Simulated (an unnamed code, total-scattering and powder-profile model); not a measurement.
**SiH2Rh: what the settings do to G(r)**

Space group P2/m (no. 10), a = 3.8368 Å, b = 2.7712 Å, c = 6.7920 Å, β = 102.14°.

```
site  atom       x    y       z
  2m    Rh  0.6083    0  0.8023
  2n    Si  0.0592  1/2  0.6870
  1c     H       0    0     1/2
  1e     H     1/2  1/2       0
  1g     H     1/2    0     1/2
  1a     H       0    0       0
```

A made-up structure: cell and coordinates come from a PBE relaxation of a made-up starting structure.

Simulated PDF in the usual small-box form: Gaussian pair peaks weighted by bi bj/⟨b⟩² (atomic numbers for X-rays), the baseline −4πρ₀r, resolution damping and a Fourier cut at Qmax. Base settings: X-ray weights (bi = Z) (H as D), Uiso Rh 0.0028, Si 0.0046, H 0.0075 Å², Qmax 24 Å⁻¹, Qdamp 0.04 Å⁻¹, Qbroad 0.017 Å⁻¹, δ₂ 2.5 Å², r up to 20.0 Å.

Maxima of clear prominence from the shortest distance on (24 at most), r in Å (G in Å⁻²): 1.89 (-1.7), 2.48 (8.4), 2.78 (5.8), 4.03 (8.1), 4.69 (8.3), 5.57 (5.1), 6.22 (3.6), 6.78 (9.0), 7.30 (4.4), 7.86 (2.2), 9.06 (9.8), 9.50 (2.0), 10.13 (4.0), 10.80 (6.4), 11.24 (2.4), 11.82 (6.7), 12.51 (3.9), 13.03 (-0.9), 13.44 (1.8), 14.02 (4.8), 14.37 (6.7), 14.72 (-0.3), 15.17 (-2.2), 15.83 (3.7).

Change: Uiso to Rh 0.0056, Si 0.0092, H 0.015.

Maxima: 2.48 (5.8), 2.78 (4.2), 4.01 (6.2), 4.71 (6.7), 5.56 (3.3), 6.22 (1.7), 6.78 (6.0), 7.29 (2.8), 7.83 (1.0), 9.04 (7.9), 9.52 (0.3), 10.13 (2.4), 10.81 (4.6), 11.23 (0.7), 11.81 (4.3), 12.48 (3.4), 13.43 (0.9), 14.35 (5.2), 15.81 (3.1), 16.38 (3.7), 16.79 (0.3), 17.94 (6.5), 18.28 (2.8), 18.95 (1.5). Against the base, the maximum at 1.89 Å is no longer clear, the r.m.s. of G beyond 14.0 Å goes from 3.31 to 2.70, the largest change of G is +2.9 Å⁻², at 9.3 Å and the ripple well below the shortest distance goes from 0.17 to 0.06. Widths go as √(Ui + Uj), so peaks sink and close shells merge.

Change: Uiso to Rh 0.0112, Si 0.0184, H 0.03.

Maxima: 2.52 (3.8), 3.96 (4.7), 4.72 (4.9), 5.57 (1.4), 6.21 (0.3), 6.79 (3.6), 7.29 (1.5), 9.00 (6.0), 10.13 (1.0), 10.82 (2.8), 11.81 (2.2), 12.45 (2.6), 13.40 (-0.1), 14.30 (4.3), 15.75 (2.5), 16.39 (2.2), 17.96 (4.6), 18.98 (0.4). Against the base, the maximum at 1.89 Å is no longer clear, the r.m.s. of G beyond 14.0 Å goes from 3.31 to 2.20, the largest change of G is +5.3 Å⁻², at 9.3 Å and the ripple well below the shortest distance goes from 0.17 to 0.01. Widths go as √(Ui + Uj), so peaks sink and close shells merge.

Measured cost of a run of the study that this comes from (unnamed code, cell relaxation, PBE, SiH2Rh, 8 atoms, k-mesh 6×9×6, cutoff 420 eV): 75 s on 4 threads of AMD EPYC 7R13 (Zen 3), shared host.

[Logs are printed without paths, hosts, clocks, repeated set-up lines and the standing remarks that a program may print on its own settings, such as how far it seeks lower states.]

[A formula made up here can match a known compound.]
